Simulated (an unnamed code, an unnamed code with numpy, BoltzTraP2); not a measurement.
# Strain and the band edges of RbCuBr2 (invented, CuAu-ordered zincblende type)

Aim: how do the band edges of RbCuBr2 (invented, CuAu-ordered zincblende type) move and split under small strains? The cell was relaxed beforehand at this level; its volume lies 14.5 % under that of the starting entry.

Main program and level: unnamed code; DFT PBEsol, scalar-relativistic, plane waves, PAW.

Most raw output is cut from this account.

## 1. The structure

It takes space group P-4m2 (No. 115, tetragonal). The conventional cell has a = 4.394 Å, b = 4.394 Å, c = 7.002 Å, α = 90.00°, β = 90.00°, γ = 90.00°. Nearest to Rb lie 4 Br at 3.23 Å. Cu has 4 Br at 2.47 Å nearest. Br has 2 Cu at 2.47 Å and 2 Rb at 3.23 Å nearest. Farther neighbours and most contacts between anions are not listed.

Structure file:

```cif
data_structure
_symmetry_space_group_name_H-M 'P 1'
_symmetry_Int_Tables_number 1
_cell_length_a 4.3935
_cell_length_b 4.3935
_cell_length_c 7.0020
_cell_angle_alpha 90.000
_cell_angle_beta 90.000
_cell_angle_gamma 90.000
_cell_volume 135.16
loop_
_atom_site_label
_atom_site_type_symbol
_atom_site_fract_x
_atom_site_fract_y
_atom_site_fract_z
_atom_site_occupancy
Rb1 Rb 0.00000 0.00000 0.00000 1
Cu2 Cu 0.50000 0.50000 0.50000 1
Br3 Br 0.00000 0.50000 0.33815 1
Br4 Br 0.50000 0.00000 0.66185 1
```

## 2. Tight relaxation

The runs that follow take small differences, which need a base closer to rest than an ordinary relaxation gives.

Contents of input.yaml:

```yaml
crystal:
  lattice:
    - [4.3935328568, 0.0, 0.0]
    - [0.0, 4.3935328568, 0.0]
    - [0.0, 0.0, 7.0020311484]
  atoms:
    - { symbol: Rb, position: [0.0, 0.0, 0.0] }
    - { symbol: Cu, position: [0.5, 0.5, 0.5] }
    - { symbol: Br, position: [0.0, 0.5, 0.338146072] }
    - { symbol: Br, position: [0.5, 0.0, 0.661853928] }
kpoints:
  mp_grid: { grid: [6, 6, 4] }
hamiltonian:
  xc: pbesol
scf:
  occupations: { method: fixed }
output:
  forces: true
  stress: true
  eigenvalues: true
relax:
  adjacent_minimum: "off"
  f_tol: 0.001
  max_steps: 60
  cell: { stress_tol: 0.01 }
```

The run is started by

```
$ dft run input.yaml --threads 2 --pin off --max-ram 5120MiB --backend cpu --events-out ev --progress --plain --runs-dir out
```

The job ended after 8.7 s (2 threads of Intel Xeon 6975P-C (Granite Rapids), shared host; peak memory 0.49 GiB).

Little changed from the start: no atom moved by 0.005 Å and no cell edge by 0.1 %.

This step gave:

* free energy: -15282.0918 eV
* pressure: 5.39e-4 GPa
* energy per atom: -3820.5229 eV
* volume per atom: 33.79 Å³
* VBM k: 0.1667, 0.1667, 0
* CBM k: 0, 0, 0
* gap on the ground-state mesh: 1.110 eV
* direct gap on the ground-state mesh: 1.167 eV

## 3. Curvature at the band edges

Central differences along 13 directions give the curvature at each extremum. Two step lengths are used, which the caption names.

Contents of input.yaml:

```yaml
crystal:
  lattice:
    - [4.393447205, 0.0, 0.0]
    - [0.0, 4.393447205, 0.0]
    - [0.0, 0.0, 7.0024924315]
  atoms:
    - { symbol: Rb, position: [0.0, 0.0, 0.0] }
    - { symbol: Cu, position: [0.5, 0.5, 0.5] }
    - { symbol: Br, position: [0.0, 0.5, 0.3381170571] }
    - { symbol: Br, position: [0.5, 0.0, 0.6618829429] }
kpoints:
  mp_grid: { grid: [6, 6, 4] }
hamiltonian:
  xc: pbesol
scf:
  occupations: { method: gaussian, width: 0.01 }
  n_extra_bands: 10
output:
  eigenvalues: true
  eigenstates:
    kpoints:
      - [0.0, 0.0, 0.0]
      - [0.005593911, 0.0, 0.0]
      - [0.0, 0.005593911, 0.0]
      - [0.0, 0.0, 0.00891585]
      - [0.003955492, 0.003955492, 0.0]
      - [0.003955492, -0.003955492, 0.0]
      - [0.003955492, 0.0, 0.006304458]
      - [0.003955492, 0.0, -0.006304458]
      [... 151 more points cut here ...]
checkpoint:
  read: start.run
  write: ck
  compress: false
  write_wavefunctions: false
  write_every: 100000
```

The job ended after 12 s (2 threads; peak memory 0.65 GiB; 23 s of CPU time).

This step gave:

* free energy: -15282.0919 eV
* energy per atom: -3820.5230 eV
* gap: 1.081 eV
* gap on the ground-state mesh: 1.111 eV
* least direct gap at the extrema: 1.167 eV

Principal masses from central differences at 0.008 and 0.03 1/Å; none where several bands meet, where no mass tensor could be fitted or where the gap at the point is too small for a parabola. Band extrema:

```
      band     point      k1      k2    k3  valleys in the zone  degeneracy  E - E_VBM (eV)  direct gap there (eV)  m1 (m_e)  m2 (m_e)  m3 (m_e)  DOS mass of one valley (m_e)  conductivity mass (m_e)  non-parabolicity (1/eV)
conduction         Γ       0       0     0                    1           1           1.081                  1.167     0.304     0.304     0.346                         0.318                    0.317                        -
   valence  Γ-M 0.22  0.1087  0.1086     0                    4           1               0                  1.594       1.7      2.16      4.39                          2.52                     2.34                        -
   valence         A    -0.5    -0.5  -0.5                    1           1         -0.5101                  4.361      5.02      7.76      7.76                          6.71                     6.56                        -
```

The refined gap is 1.081 eV, 29 meV under the value on the ground-state mesh, which misses an extremum.

## 4. Strained cell: uniform, +0.5 %

Uniform scaling of the cell gives the volume potentials and the stiffness against it.

The cell differs from the one that the last finished run ended in (a 4.393 → 4.415 Å, b 4.393 → 4.415 Å, c 7.002 → 7.038 Å).

Contents of input.yaml:

```yaml
crystal:
  lattice:
    - [4.415414441, 0.0, 0.0]
    - [0.0, 4.415414441, 0.0]
    - [0.0, 0.0, 7.0375048936]
  atoms:
    - { symbol: Rb, position: [0.0, 0.0, 0.0] }
    - { symbol: Cu, position: [0.5, 0.5, 0.5] }
    - { symbol: Br, position: [0.0, 0.5, 0.3381170571] }
    - { symbol: Br, position: [0.5, 0.0, 0.6618829429] }
kpoints:
  mp_grid: { grid: [6, 6, 4] }
hamiltonian:
  xc: pbesol
scf:
  occupations: { method: gaussian, width: 0.01 }
  n_extra_bands: 7
output:
  forces: true
  stress: true
  eigenvalues: true
  eigenstates:
    kpoints:
      - [0.0, 0.0, 0.0]
      - [-0.108710713, -0.108645133, 0.0]
      - [-0.108710713, 0.108645133, 0.0]
  write_potential: true
  volumetric_format: npy
relax:
  adjacent_minimum: "off"
  f_tol: 0.002
  max_steps: 30
```

The job ended after 9.4 s (2 threads; peak memory 0.5 GiB; 18 s of CPU time).

No atom moved by 0.005 Å in the relaxation.

From the run's Fermi level; bands 1 to 21 are filled. Levels at the listed points:

```
     k1       k2  k3  band 19 (eV)  band 20 (eV)  band 21 (eV)  band 22 (eV)  band 23 (eV)  band 24 (eV)
      0        0   0       -0.6508       -0.6508        -0.605        0.5436         2.526         3.784
-0.1087  -0.1086   0       -0.8869       -0.8013       -0.5166          1.05         2.846         3.857
-0.1087   0.1086   0       -0.8869       -0.8013       -0.5166          1.05         2.846         3.857
```

The pressure is -0.34 GPa.

## 5. Strained cell: uniform, -0.5 %

The opposite sign, so that central differences cancel the even orders.

The cell differs from the one that the last finished run ended in (a 4.415 → 4.371 Å, b 4.415 → 4.371 Å, c 7.038 → 6.967 Å).

input.yaml: that of step 4 with these lines changed.

```diff
@@ -2,5 +2,5 @@
   lattice:
-    - [4.415414441, 0.0, 0.0]
-    - [0.0, 4.415414441, 0.0]
-    - [0.0, 0.0, 7.0375048936]
+    - [4.371479969, 0.0, 0.0]
+    - [0.0, 4.371479969, 0.0]
+    - [0.0, 0.0, 6.9674799693]
   atoms:
```

The job ended after 7.3 s (2 threads; peak memory 0.46 GiB).

No atom moved by 0.005 Å in the relaxation.

From the run's Fermi level; bands 1 to 21 are filled. Levels at the listed points:

```
     k1       k2  k3  band 19 (eV)  band 20 (eV)  band 21 (eV)  band 22 (eV)  band 23 (eV)  band 24 (eV)
      0        0   0       -0.6678       -0.6678       -0.6186        0.5669         2.473           3.9
-0.1087  -0.1086   0       -0.9125       -0.8236       -0.5342         1.086         2.813         3.967
-0.1087   0.1086   0       -0.9125       -0.8236       -0.5342         1.086         2.813         3.967
```

The pressure is 0.36 GPa.

## 6. Strained cell: along x, +0.5 %

A stretch along x gives the potentials and stresses for that axis.

The cell differs from the one that the last finished run ended in (a 4.371 → 4.415 Å, b 4.371 → 4.393 Å, c 6.967 → 7.002 Å).

input.yaml: that of step 5 with these lines changed.

```diff
@@ -2,5 +2,5 @@
   lattice:
-    - [4.371479969, 0.0, 0.0]
-    - [0.0, 4.371479969, 0.0]
-    - [0.0, 0.0, 6.9674799693]
+    - [4.415414441, 0.0, 0.0]
+    - [0.0, 4.393447205, 0.0]
+    - [0.0, 0.0, 7.0024924315]
   atoms:
```

Elapsed: 15 s, on 2 threads; peak memory 0.55 GiB.

Step by step:

```
step  energy less that of the first step (eV)  largest force component (eV/Å)
   1                                   0.0000                          0.0229
   2                                  -0.0001                          0.0080
   3                                  -0.0001                          0.0039
   4                                  -0.0001                          0.0002
```

Forces are held to the 4 operations that the run works with; a distortion that breaks them can't arise in this run.

Final coordinates:

```cif
data_structure
_symmetry_space_group_name_H-M 'P 1'
_symmetry_Int_Tables_number 1
_cell_length_a 4.4154
_cell_length_b 4.3934
_cell_length_c 7.0025
_cell_angle_alpha 90.000
_cell_angle_beta 90.000
_cell_angle_gamma 90.000
_cell_volume 135.84
loop_
_atom_site_label
_atom_site_type_symbol
_atom_site_fract_x
_atom_site_fract_y
_atom_site_fract_z
_atom_site_occupancy
Rb1 Rb 0.00000 0.00000 0.99964 1
Cu2 Cu 0.50000 0.50000 0.49969 1
Br3 Br 0.00000 0.50000 0.33885 1
Br4 Br 0.50000 0.00000 0.66182 1
```

From the run's Fermi level; bands 1 to 21 are filled. Levels at the listed points:

```
     k1       k2  k3  band 19 (eV)  band 20 (eV)  band 21 (eV)  band 22 (eV)  band 23 (eV)  band 24 (eV)
      0        0   0       -0.6663       -0.6562       -0.6129        0.5512         2.508         3.822
-0.1087  -0.1086   0       -0.9011       -0.8133       -0.5237         1.061         2.833         3.896
-0.1087   0.1086   0       -0.9011       -0.8133       -0.5237         1.061         2.833         3.896
```

## 7. Strained cell: along x, -0.5 %

The same strain reversed: the difference of the two runs gives the linear term.

The cell differs from the one that the last finished run ended in (a 4.415 → 4.371 Å).

input.yaml: that of step 6 with these lines changed.

```diff
@@ -2,3 +2,3 @@
   lattice:
-    - [4.415414441, 0.0, 0.0]
+    - [4.371479969, 0.0, 0.0]
     - [0.0, 4.393447205, 0.0]
```

Wall time 15 s (2 threads); peak memory 0.54 GiB.

Step by step:

```
step  energy less that of the first step (eV)  largest force component (eV/Å)
   1                                   0.0000                          0.0250
   2                                  -0.0001                          0.0088
   3                                  -0.0001                          0.0045
   4                                  -0.0001                          0.0002
```

Forces are held to the 4 operations that the run works with; a distortion that breaks them can't arise in this run.

Final coordinates:

```xyz
4
Lattice="4.3715 0.0000 0.0000 0.0000 4.3934 0.0000 0.0000 0.0000 7.0025" Properties=species:S:1:pos:R:3 pbc="T T T"
Rb    0.0000    0.0000    0.0024
Cu    2.1857    2.1967    3.5037
Br    0.0000    2.1967    2.3623
Br    2.1857    0.0000    4.6353
```

From the run's Fermi level; bands 1 to 21 are filled. Levels at the listed points:

```
     k1       k2  k3  band 19 (eV)  band 20 (eV)  band 21 (eV)  band 22 (eV)  band 23 (eV)  band 24 (eV)
      0        0   0       -0.6621       -0.6517       -0.6106        0.5591         2.491         3.863
-0.1087  -0.1086   0       -0.8984       -0.8104       -0.5269         1.074         2.826         3.928
-0.1087   0.1086   0       -0.8984       -0.8104       -0.5269         1.074         2.826         3.928
```

## 8. Strained cell: along z, +0.5 %

A stretch along z gives the potentials and stresses for that axis.

The cell differs from the one that the last finished run ended in (a 4.371 → 4.393 Å, c 7.002 → 7.038 Å).

input.yaml: that of step 7 with these lines changed.

```diff
@@ -2,5 +2,5 @@
   lattice:
-    - [4.371479969, 0.0, 0.0]
+    - [4.393447205, 0.0, 0.0]
     - [0.0, 4.393447205, 0.0]
-    - [0.0, 0.0, 7.0024924315]
+    - [0.0, 0.0, 7.0375048936]
   atoms:
```

Wall time 5.9 s (2 threads); peak memory 0.49 GiB.

From the run's Fermi level; bands 1 to 21 are filled. Levels at the listed points:

```
     k1       k2  k3  band 19 (eV)  band 20 (eV)  band 21 (eV)  band 22 (eV)  band 23 (eV)  band 24 (eV)
      0        0   0       -0.6465       -0.6465       -0.6027        0.5511         2.509         3.823
-0.1087  -0.1086   0       -0.8842       -0.7985       -0.5196         1.063         2.839         3.889
-0.1087   0.1086   0       -0.8842       -0.7985       -0.5196         1.063         2.839         3.889
```

## 9. Strained cell: along z, -0.5 %

The cell differs from the one that the last finished run ended in (c 7.038 → 6.967 Å).

input.yaml: that of step 8 with these lines changed.

```diff
@@ -4,3 +4,3 @@
     - [0.0, 4.393447205, 0.0]
-    - [0.0, 0.0, 7.0375048936]
+    - [0.0, 0.0, 6.9674799693]
   atoms:
```

Elapsed: 5.3 s, on 2 threads; peak memory 0.49 GiB.

From the run's Fermi level; bands 1 to 21 are filled. Levels at the listed points:

```
     k1       k2  k3  band 19 (eV)  band 20 (eV)  band 21 (eV)  band 22 (eV)  band 23 (eV)  band 24 (eV)
      0        0   0        -0.672        -0.672       -0.6209        0.5589         2.491         3.857
-0.1087  -0.1086   0        -0.915       -0.8262        -0.531         1.073          2.82         3.934
-0.1087   0.1086   0        -0.915       -0.8262        -0.531         1.073          2.82         3.934
```

## 10. Deformation potentials

Levels of different cells share no zero. Differences between bands need none; single edges are taken against the potential at the nuclei and a deep semicore band.

This step: DFT PBEsol, scalar-relativistic, plane waves, PAW (unnamed code with numpy post-processing).

Numbers from this step:

```
modulus for uniform scaling (Voigt)     : 23.4 GPa
conduction volume potential             : -3.023 eV, from the deepest semicore band
valence volume potential                : -1.659 eV, from the deepest semicore band
longitudinal constants                  : 31.9, 31.9, 35.3 GPa, along x, y and z of the run's Cartesian frame, ions relaxed
effective acoustic potentials           : 3.47, 1.9 eV, electrons and holes, as the scattering model takes them: the volume part, with a shear part where a uniaxial potential or b and d were obtained; below cubic symmetry the r.m.s. over the strain directions that were run, each counted once
bulk modulus                            : 21.4 GPa
volume deformation potential of the gap : -1.363 eV, dE_gap/dlnV
pressure coefficient of the gap         : 47.6 meV/GPa
```

Central differences at +-0.005; hydro per unit volume strain; mean over a degenerate set; potential at the nuclei: smooth potential under a Gaussian of 0.2 Å, mean over atoms; neither reference gives absolute potentials. Deformation, by row:

```
strain        band     point  kx (Å⁻¹)  ky (Å⁻¹)  kz (Å⁻¹)  dE/d(strain), from the electrostatic potential at the nuclei (eV)  the same from the deepest semicore band (eV)  lowest branch less the mean (eV)  highest branch less the mean (eV)
 hydro  conduction         Γ         0         0         0                                                             -1.887                                        -3.023                                 -                                  -
 hydro     valence  Γ-M 0.22    -0.155    -0.155         0                                                             -0.523                                        -1.659                                 -                                  -
    xx  conduction         Γ         0         0         0                                                             -1.954                                        -2.379                                 -                                  -
    xx     valence  Γ-M 0.22    -0.155    -0.155         0                                                             -0.842                                        -1.266                                 -                                  -
    zz  conduction         Γ         0         0         0                                                             -1.721                                        -4.287                                 -                                  -
    zz     valence  Γ-M 0.22    -0.155    -0.155         0                                                              0.197                                        -2.368                                 -                                  -
```

One per cent more volume, by uniform scaling, moves the gap of 1.08 eV by -14 meV.

## 11. Summary of results

```yaml
modulus_for_uniform_scaling_voigt: 23.4 GPa
conduction_volume_potential: -3.023 eV, from the deepest semicore band
valence_volume_potential: -1.659 eV, from the deepest semicore band
longitudinal_constants: 31.9, 31.9, 35.3 GPa, along x, y and z of the run's Cartesian frame, ions relaxed
effective_acoustic_potentials: 3.47, 1.9 eV, electrons and holes, as the scattering model takes them: the volume part, with a shear part where a uniaxial potential or b and d were obtained; below cubic symmetry the r.m.s. over the strain directions that were run, each counted once
bulk_modulus: 21.4 GPa
volume_deformation_potential_of_the_gap: -1.363 eV, dE_gap/dlnV
pressure_coefficient_of_the_gap: 47.6 meV/GPa
```

What this shows: The gap changes by -1.36 eV per unit of uniform volume strain, and by 48 meV per GPa of hydrostatic pressure. Uniform shrinking of the cell opens the gap. Pressure strains the axes unevenly, so the pressure coefficient follows from the strain along each axis and is not the volume potential over the bulk modulus. Differences between bands need no reference. Shifts of a single edge depend on the reference, and neither one used here is absolute. Spin–orbit coupling is left out, which can shift and split bands of the heavier elements. The structure was built on a prototype and is not known to exist; its stability against other structures was not tested. Below cubic symmetry pressure strains the axes unequally, so the pressure coefficient is built from the potentials along the axes and differs from −a/B.

[Launcher and loader lines and one remark on files are left out of these logs.]

[Logs are printed without paths, hosts, clocks, repeated set-up lines and the standing remarks that a program may print on its own settings, such as how far it seeks lower states.]

[Hosts, paths, dates, database ids (printed as entryN), source tags and the programs' standing remarks are cut or masked in the printed files.]
